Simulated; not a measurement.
## Moving the knobs of a GW run on SiGeH2 (chair-type functionalised monolayer)

Aim: change settings of a G0W0 run on SiGeH2 (chair-type functionalised monolayer) and see what moves.

Program: an electronic-structure code. Level of theory: G0W0 on PBE, plane waves, PAW; PAW set soft_1. Results are calculated unless marked as measured.

In doubt: GW ran without a cut-off Coulomb interaction for the vacuum (step 4), so the values of those runs are not to be relied on.

## (1) The starting structure

The cell holds 4 atoms: 1 Si, 1 Ge and 2 H. Cell: a = 3.973 Å, b = 3.973 Å, c = 30.700 Å, α = 90.0°, β = 90.0°, γ = 120.0°. Vacuum lies along c.

The structure was relaxed with PBE. The runs that relaxed it are not among those shown. The Coulomb interaction is cut off across the vacuum.

## (2) The base run: 3×3×1 mesh, 378 empty bands, screening to 54 eV, PAW set soft_1 files

G0W0 replaces the xc potential by the self-energy, built once from these orbitals. Only a window of levels is corrected, while the sums run over the empty bands that the input names. This step takes PAW set soft_1 files.

Contents of input.yaml:

```yaml
crystal:
  lattice:
    - [3.9728191049, 0.0, 0.0]
    - [-1.9864095525, 3.4405622695, 0.0]
    - [0.0, 0.0, 30.7]
  atoms:
    - { symbol: Si, position: [0.3333333333, 0.6666666667, 0.5125844937] }
    - { symbol: Ge, position: [0.6666666667, 0.3333333333, 0.4890252892] }
    - { symbol: H, position: [0.3333333333, 0.6666666667, 0.5614593608] }
    - { symbol: H, position: [0.6666666667, 0.3333333333, 0.4385406392] }
  periodic: [true, true, false]
kpoints:
  mp_grid: { grid: [3, 3, 1] }
hamiltonian:
  xc: pbe
  pseudopotentials: { kind: paw, paw: { folder: soft_1 } }
scf:
  occupations: { method: fixed }
gw:
  n_empty_bands: 378
  ecut_chi: 54.0
  qp_bands: [v2, c2]
  qp_kpoints: band_edges
  screening: { model: contour_deformation }
```

Started as:

```bash
$ dft run input.yaml --threads 4 --pin off --max-ram 17510MiB --backend cpu --events-out ev --progress --plain --runs-dir out
```

Numbers of over 12 decimals in the logs are rounded to 6 here.

Log:

```text
Engine: dft, x86_64-unknown-linux-gnu
Pseudopotentials: kind: paw
Pseudopotential: Si, paw, valence charge 4, recommended cutoff 420 eV (normal), soft_1/Si.paw
Pseudopotential: Ge, paw, valence charge 14, recommended cutoff 420 eV (normal), soft_1/Ge.paw
Pseudopotential: H, paw, valence charge 1, recommended cutoff 420 eV (normal), soft_1/H.paw
Functional definition: PBE
  parameter kappa = 0.804
  parameter beta = 0.066725
  exchange = pbe_x(kappa = kappa, mu = beta*pi^2/3)
  correlation = pbe_c(beta = beta)
Crystal: 4 atoms, lattice volume = 419.630 Å³
Basis set: ecut = 420 eV, 8251 PW (Γ)
Bands: 14, of which v1, the nominal top of the filled ones, is band 10 counted from 1 (9 counted from 0)
Symmetry: 6 space group operations
Space group: P3m1 (ITA 156), of the structure as read, at distance tolerance 7.5e-5 Å
k-points: 3 of 9 (time reversal used)
Non-local potential: Si, projectors of the file, l = 0: 2, l = 1: 2, l = 2: 1
Non-local potential: Ge, projectors of the file, l = 0: 2, l = 1: 2, l = 2: 3, l = 3: 1
Non-local potential: H, projectors of the file, l = 0: 2, l = 1: 1
PAW form: soft (Blöchl's): semilocal exchange-correlation on the pseudo side does not see the compensation charge
PAW one-centre angular grid: Si, 110 points (default); XC on 64 Gauss nodes
PAW one-centre angular grid: Ge, 590 points (default); XC on 64 Gauss nodes
PAW one-centre angular grid: H, 110 points (default); XC on 64 Gauss nodes
Initial density: superposition of atomic densities (neutral atoms: chi_scale 0, normalization atom)
Initial wavefunctions: pseudopotential atomic-orbital guess
Functional: x = pbe(κ = 0.804, μ = 0.219515), c = pbe(β = 0.066725)
SCF iter   1: F=—  HF=-4962.597464 eV  |F-HF|=—  |Δ(HF+E_count)|=         —  Δρ=2.45e-2  dr2=2.23e0  ethr=3.10e-3  ⟨swp⟩=7.0  Hψ=263  notcnv=0  defer=5
preconditioner: auto → none  [insulator: Δε(μ)=1.937 eV  Ē_g=9.479 eV  n_scr=16 (ndim 8)  ℏωp=5.7 eV  f_vac=0.780  ε∞_Penn≈1.4]
SCF iter   2: F=—  HF=-4961.996258 eV  |F-HF|=—  |Δ(HF+E_count)|=   6.01e-1  Δρ=9.62e-3  dr2=3.36e-1  ethr=3.10e-3  ⟨swp⟩=3.0  Hψ=96  notcnv=0  defer=3
SCF iter   3: F=—  HF=-4961.956522 eV  |F-HF|=—  |Δ(HF+E_count)|=   3.97e-2  Δρ=2.64e-3  dr2=1.93e-1  ethr=1.68e-3  ⟨swp⟩=4.0  Hψ=102  notcnv=0  defer=6
SCF iter   4: F=—  HF=-4961.920237 eV  |F-HF|=—  |Δ(HF+E_count)|=   3.63e-2  Δρ=1.21e-3  dr2=7.04e-3  ethr=9.65e-4  ⟨swp⟩=4.0  Hψ=100  notcnv=0  defer=6
SCF iter   5: F=—  HF=-4961.918889 eV  |F-HF|=—  |Δ(HF+E_count)|=   1.35e-3  Δρ=3.46e-4  dr2=2.76e-4  ethr=3.52e-5  ⟨swp⟩=3.7  Hψ=73  notcnv=0  defer=6
SCF iter   6: F=—  HF=-4961.919030 eV  |F-HF|=—  |Δ(HF+E_count)|=   1.41e-4  Δρ=7.87e-5  dr2=2.74e-5  ethr=1.38e-6  ⟨swp⟩=2.0  Hψ=77  notcnv=0  defer=6
SCF iter   7: F=—  HF=-4961.919026 eV  |F-HF|=—  |Δ(HF+E_count)|=   4.31e-6  Δρ=2.49e-5  dr2=1.76e-6  ethr=1.37e-7  ⟨swp⟩=3.0  Hψ=78  notcnv=0  defer=5
SCF iter   8: F=—  HF=-4961.919026 eV  |F-HF|=—  |Δ(HF+E_count)|=   8.05e-8  Δρ=7.34e-6  dr2=2.64e-7  ethr=8.79e-9  ⟨swp⟩=2.3  Hψ=72  notcnv=0  defer=5
SCF iter   9: F=-4961.919026 eV  HF=-4961.919026 eV  |F-HF|=2.51e-10  |Δ(HF+E_count)|=   6.76e-8  Δρ=1.49e-6  dr2=1.06e-8  ethr=5.00e-10  ⟨swp⟩=11.0  Hψ=268  notcnv=0
SCF 1 converged in 9 iterations: F = -4961.919026 eV  dr2 = 1.06e-8
[...]
NSCF: frozen V_eff on 3 k-points
G₀W₀ screening: q 1/3
[... further progress lines ...]
NSCF: frozen V_eff on 1 k-points
SCF converged after 9 iterations
Free energy (F): -4961.919026 eV
Harris-Foulkes:  -4961.919026 eV  (|F-HF|=2.51e-10)
Internal energy: -4961.919026 eV  (E = F + TS)
E sigma→0 (E₀):  -4961.919026 eV
Fermi energy:    -4.983317 eV
--- Per-component energies (eV) ---
  E_band       = -381.819204
  E_kinetic    = 159.462628
  E_local      = -20407.030093  (includes V_loc(G=0)·N_el)
  E_nonlocal   = 243.162564
  E_hartree    = 10027.454799
  E_xc         = -144.571246
  E_vxc        = -134.066139  (∫ρ·V_xc dr)
  E_paw        = -2528.177150  (= ΣΔE_a)
  E_vpaw       = -298.258211  (= ΣTr[D̂ρ^β])
  E_aug_tail   = -0.001866  (compensation charges beyond the density's cutoff)
  E_ewald      = 7687.781339
  E_smearing   = -0.000000  (= −TS)
  E_closure    = -0.000000  (closes the sum)
  Σ components = -4961.919026   (vs F -4961.919026, Δ=0.00e0)
--- Band table (eV) ---
  k-point 0: bands = [... 6 lower, -10.9399, -7.4657, -4.9833, -4.9833, -3.2123, -1.0755, -0.9659, -0.9659]
  k-point 1: bands = [... 6 lower, -11.3536, -8.3825, -7.5742, -6.1862, -2.7416, -0.7119, -0.3135, 0.7363]
  k-point 2: bands = [... 6 lower, -12.5273, -8.2496, -8.0483, -7.9272, -0.7756, -0.4315, -0.1595, 1.7366]
--- G₀W₀: contour deformation, 6 samples at zero and on the imaginary axis and 1 off it, 9 q-points, 378 empty bands' worth ---
  eigenvalues of the whole cell's RPA ε∞ on this k-mesh (on a slab, of 1 + 4πα/V) = 1.1138, 4.8445, 4.8445; static W/v taken at q = 0 is 0.455572
  gw.qp_kpoints: band_edges: 2 of 3 stored k-points solved, in 1 pass; an edge of the gap read off the rows below is read off those points alone
    valence top: of the k-points left out ik 2 came nearest to being solved in a further pass, in band 9 (counted from 1, as in the quasiparticle table): it holds the edge there only if its correction is more favourable than any solved in that band by at least 3.065 eV; those differ by 0.356 eV
    conduction bottom: of the k-points left out ik 2 came nearest to being solved in a further pass, in band 11 (counted from 1, as in the quasiparticle table): it holds the edge there only if its correction is more favourable than any solved in that band by at least 2.238 eV; those differ by 0.199 eV
    ik  band        ε_KS         Σx   Σc(E_QP)       V_xc       Z   E_QP_lin       E_QP  E_QP is
     0     9     -4.9833   -15.6212     1.7613   -13.5121  0.7062    -5.3362    -5.3310  root
     0    10     -4.9833   -15.6212     1.7613   -13.5121  0.7062    -5.3362    -5.3310  root
     0    11     -3.2123    -8.4654    -3.8489   -12.9025  0.7105    -2.6076    -2.6241  root
     0    12     -1.0755    -2.8021    -2.5071    -5.6042  0.7810    -0.7772    -0.7806  root
     1     9     -7.5742   -16.0111     2.8521   -12.4548  0.6931    -8.3048    -8.2784  root
     1    10     -6.1862   -15.2488     2.0269   -12.8108  0.6970    -6.6051    -6.5972  root
     1    11     -2.7416    -6.6227    -3.8068   -10.8190  0.7150    -2.3452    -2.3521  root
     1    12     -0.7119    -4.0681    -3.4902    -7.8896  0.7391    -0.3749    -0.3806  root
```

Elapsed: 13 s, on 4 threads of AMD EPYC 9R45, shared host; peak memory 2.8 GiB; 47 s of CPU time.

Reading the cycles: dr2 is the Hartree energy of the density residual (eV), the measure of convergence; HF is the Harris–Foulkes estimate of the energy, which meets the free energy F at convergence.

This step gave:

| Property | Result |
| --- | --- |
| bands summed | 388 |
| plane waves in the screening matrix | 403 |
| q-points in the mesh | 9 |
| G0W0 gap on the mesh | 2.707 eV |
| k of the valence top | 0, 0, 0 |
| k of the conduction bottom | 0, 0, 0 |
| starting gap on the mesh | 1.771 eV |
| Z at the valence top | 0.7062 |
| Z at the conduction bottom | 0.7105 |
| least direct G0W0 gap on the computed points | 2.707 eV |

The gap on the mesh goes from 1.77 eV to 2.71 eV, a correction of +0.94 eV. Between the two edge states, bare exchange in place of the xc potential would open the gap by 6.55 eV, and correlation takes back 5.61 eV.

## (3) Variant: taller cell

The cell differs from the one that the last finished run ended in (c 30.700 → 42.700 Å).

input.yaml, the sections that differ from step 2:

```yaml
crystal:
  lattice:
    - [3.9728191049, 0.0, 0.0]
    - [-1.9864095525, 3.4405622695, 0.0]
    - [0.0, 0.0, 42.7]
  atoms:
    - { symbol: Si, position: [0.3333333333, 0.6666666667, 0.5090478678] }
    - { symbol: Ge, position: [0.6666666667, 0.3333333333, 0.4921095171] }
    - { symbol: H, position: [0.3333333333, 0.6666666667, 0.5441874093] }
    - { symbol: H, position: [0.6666666667, 0.3333333333, 0.4558125907] }
  periodic: [true, true, false]
gw:
  n_empty_bands: 525
  ecut_chi: 54.0
  qp_bands: [v2, c2]
  qp_kpoints: band_edges
  screening: { model: contour_deformation }
# kpoints, hamiltonian, scf: as in step 2
```

Log:

```text
[...]
Crystal: 4 atoms, lattice volume = 583.655 Å³
Basis set: ecut = 420 eV, 11519 PW (Γ)
Bands: 14, of which v1, the nominal top of the filled ones, is band 10 counted from 1 (9 counted from 0)
[... 1 set-up line left out ...]
[...]
k-points: 3 of 9 (time reversal used)
[...]
SCF iter   1: F=—  HF=-4962.598844 eV  |F-HF|=—  |Δ(HF+E_count)|=         —  Δρ=2.07e-2  dr2=2.22e0  ethr=3.10e-3  ⟨swp⟩=7.3  Hψ=265  notcnv=0  defer=5
[...]
SCF iter   9: F=-4961.919124 eV  HF=-4961.919124 eV  |F-HF|=5.95e-9  |Δ(HF+E_count)|=   2.24e-8  Δρ=9.21e-7  dr2=4.72e-9  ethr=5.00e-10  ⟨swp⟩=11.3  Hψ=287  notcnv=0
SCF 1 converged in 9 iterations: F = -4961.919124 eV  dr2 = 4.72e-9
[...]
NSCF: frozen V_eff on 3 k-points
G₀W₀ screening: q 1/3
[... further progress lines ...]
[...]
SCF converged after 9 iterations
Free energy (F): -4961.919124 eV
[...]
Internal energy: -4961.919124 eV  (E = F + TS)
E sigma→0 (E₀):  -4961.919124 eV
Fermi energy:    -4.983385 eV
[...]
--- Band table (eV) ---
  k-point 0: bands = [... 6 lower, -10.9399, -7.4657, -4.9834, -4.9834, -3.2124, -1.0756, -0.9660, -0.9660]
  k-point 1: bands = [... 6 lower, -11.3536, -8.3826, -7.5743, -6.1863, -2.7417, -0.7119, -0.3135, 0.7359]
  k-point 2: bands = [... 6 lower, -12.5274, -8.2497, -8.0484, -7.9273, -0.7756, -0.4315, -0.1595, 1.7365]
[...]
0     9     -4.9834   -15.6212     1.7599   -13.5121  0.7062    -5.3377    -5.3325  root
     0    10     -4.9834   -15.6212     1.7599   -13.5121  0.7062    -5.3377    -5.3325  root
     0    11     -3.2124    -8.4654    -3.8498   -12.9025  0.7104    -2.6087    -2.6251  root
     0    12     -1.0756    -2.8014    -2.5069    -5.6029  0.7810    -0.7776    -0.7810  root
     1     9     -7.5743   -16.0111     2.8512   -12.4548  0.6931    -8.3059    -8.2794  root
     1    10     -6.1863   -15.2488     2.0255   -12.8108  0.6970    -6.6066    -6.5987  root
     1    11     -2.7417    -6.6227    -3.8077   -10.8191  0.7150    -2.3462    -2.3530  root
     1    12     -0.7119    -4.0682    -3.4906    -7.8897  0.7391    -0.3753    -0.3810  root
```

It took 30 s on 4 threads; peak memory 5 GiB.

The G0W0 gap on the mesh is 2.707 eV.

Against the base:

```tsv
setting	base	variant
empty bands	378	525
cell height (Å)	30.7	42.7
```

```tsv
quantity	variant	base
starting gap on the mesh	1.771	1.771
G0W0 gap on the mesh	2.707	2.707
least direct G0W0 gap on the computed points	2.707	2.707
Z at the valence top	0.706	0.706
Z at the conduction bottom	0.710	0.710
```

## (4) Variant: repeated sheets, Coulomb interaction not cut

The cell differs from the one that the last finished run ended in (c 42.700 → 11.800 Å).

input.yaml, the sections that differ from step 3:

```yaml
crystal:
  lattice:
    - [3.9728191049, 0.0, 0.0]
    - [-1.9864095525, 3.4405622695, 0.0]
    - [0.0, 0.0, 11.8]
  atoms:
    - { symbol: Si, position: [0.3333333333, 0.6666666667, 0.5327410132] }
    - { symbol: Ge, position: [0.6666666667, 0.3333333333, 0.4714471508] }
    - { symbol: H, position: [0.3333333333, 0.6666666667, 0.6598985064] }
    - { symbol: H, position: [0.6666666667, 0.3333333333, 0.3401014936] }
  periodic: [true, true, true]
gw:
  n_empty_bands: 145
  ecut_chi: 54.0
  qp_bands: [v2, c2]
  qp_kpoints: band_edges
  screening: { model: contour_deformation }
# kpoints, hamiltonian, scf: as in step 3
```

Log:

```text
[...]
Crystal: 4 atoms, lattice volume = 161.291 Å³
Basis set: ecut = 420 eV, 3147 PW (Γ)
Bands: 14, of which v1, the nominal top of the filled ones, is band 10 counted from 1 (9 counted from 0)
[... 1 set-up line left out ...]
[...]
k-points: 3 of 9 (time reversal used)
[...]
SCF iter   1: F=—  HF=-4962.597663 eV  |F-HF|=—  |Δ(HF+E_count)|=         —  Δρ=3.95e-2  dr2=2.22e0  ethr=3.10e-3  ⟨swp⟩=5.0  Hψ=230  notcnv=0  defer=3
[...]
SCF iter   8: F=-4961.919155 eV  HF=-4961.919155 eV  |F-HF|=6.93e-8  |Δ(HF+E_count)|=   5.73e-7  Δρ=5.85e-6  dr2=5.31e-8  ethr=5.00e-10  ⟨swp⟩=6.0  Hψ=280  notcnv=0
SCF 1 converged in 8 iterations: F = -4961.919155 eV  dr2 = 5.31e-8
[...]
G₀W₀ screening: q 1/3
[... further progress lines ...]
[...]
SCF converged after 8 iterations
Free energy (F): -4961.919155 eV
[...]
Internal energy: -4961.919155 eV  (E = F + TS)
E sigma→0 (E₀):  -4961.919155 eV
Fermi energy:    -1.624268 eV
[...]
--- Band table (eV) ---
  k-point 0: bands = [... 6 lower, -7.5806, -4.1069, -1.6243, -1.6243, 0.1473, 2.3932, 2.3932, 2.4259]
  k-point 1: bands = [... 6 lower, -7.9944, -5.0234, -4.2153, -2.8271, 0.6171, 2.6277, 3.0557, 4.2331]
  k-point 2: bands = [... 6 lower, -9.1679, -4.8905, -4.6886, -4.5689, 2.5846, 2.9246, 3.1962, 5.0955]
[...]
0     9     -1.6243   -15.6698     1.8643   -13.5120  0.7145    -1.9207    -1.9176  root
     0    10     -1.6243   -15.6698     1.8643   -13.5120  0.7145    -1.9207    -1.9176  root
     0    11      0.1473    -8.4666    -3.8845   -12.9084  0.7187     0.7169     0.7045  root
     0    12      2.3932    -6.8182    -4.2780   -11.5806  0.7086     2.8883     2.8777  root
     1     9     -4.2153   -16.1492     2.9888   -12.4545  0.7002    -4.9441    -4.9213  root
     1    10     -2.8271   -15.2994     2.1268   -12.8108  0.7051    -3.1940    -3.1889  root
     1    11      0.6171    -6.6113    -3.8489   -10.8150  0.7234     0.9766     0.9718  root
     1    12      2.6277    -3.8726    -3.5246    -7.6873  0.7491     2.9219     2.9178  root
```

Elapsed: 1.6 s, on 4 threads; peak memory 0.75 GiB.

Against the base:

```tsv
setting	base	variant
empty bands	378	145
cell height (Å)	30.7	11.8
Coulomb cut-off	across the vacuum	none
```

```tsv
quantity	variant	base
starting gap on the mesh	1.772	1.771
G0W0 gap on the mesh	2.622	2.707
least direct G0W0 gap on the computed points	2.622	2.707
Z at the valence top	0.715	0.706
Z at the conduction bottom	0.719	0.710
```

## (5) Summary of results

- base: 2.71 eV, 13 s
- taller cell: 2.71 eV, 30 s
- repeated sheets, Coulomb interaction not cut: 2.62 eV, 1.6 s

**Reading.** Taller cell: the gap moves by +0.0005 eV and the time by a factor of 2.3. The variant differs from the base in empty bands and cell height together, so the change can't be laid to one of them. Repeated sheets, Coulomb interaction not cut: the gap moves by −0.08 eV and the time by a factor of 0.12; such settings are too crude to quote. The variant differs from the base in empty bands, cell height and Coulomb cut-off together, so the change can't be laid to one of them. All runs here use a coarse mesh and modest cutoffs; they test settings and are not final values. Mesh or cutoff lie under what a gap needs, so these runs test behaviour and cost; their gaps are not to be quoted. The mesh in the plane is coarse for a sheet; gap and any exciton binding can still move on denser ones. The many-body steps are scalar-relativistic: spin-orbit coupling is not in them.

[Paths, hosts, dates, memory and timing lines, banners, echoed tables and standing remarks are left out of the program output.]

[Logs are printed without paths, hosts, clocks, repeated set-up lines and the standing remarks that a program may print on its own settings, such as how far it seeks lower states.]

[Runs of the session that timed out or met a known fault of the program may be left out.]

[Cells called generated may have been cut or substituted from an entry of the Crystallography Open Database or the Materials Project.]

[Hosts, paths, dates, database ids (printed as entryN), source tags and the programs' standing remarks are cut or masked in the printed files.]
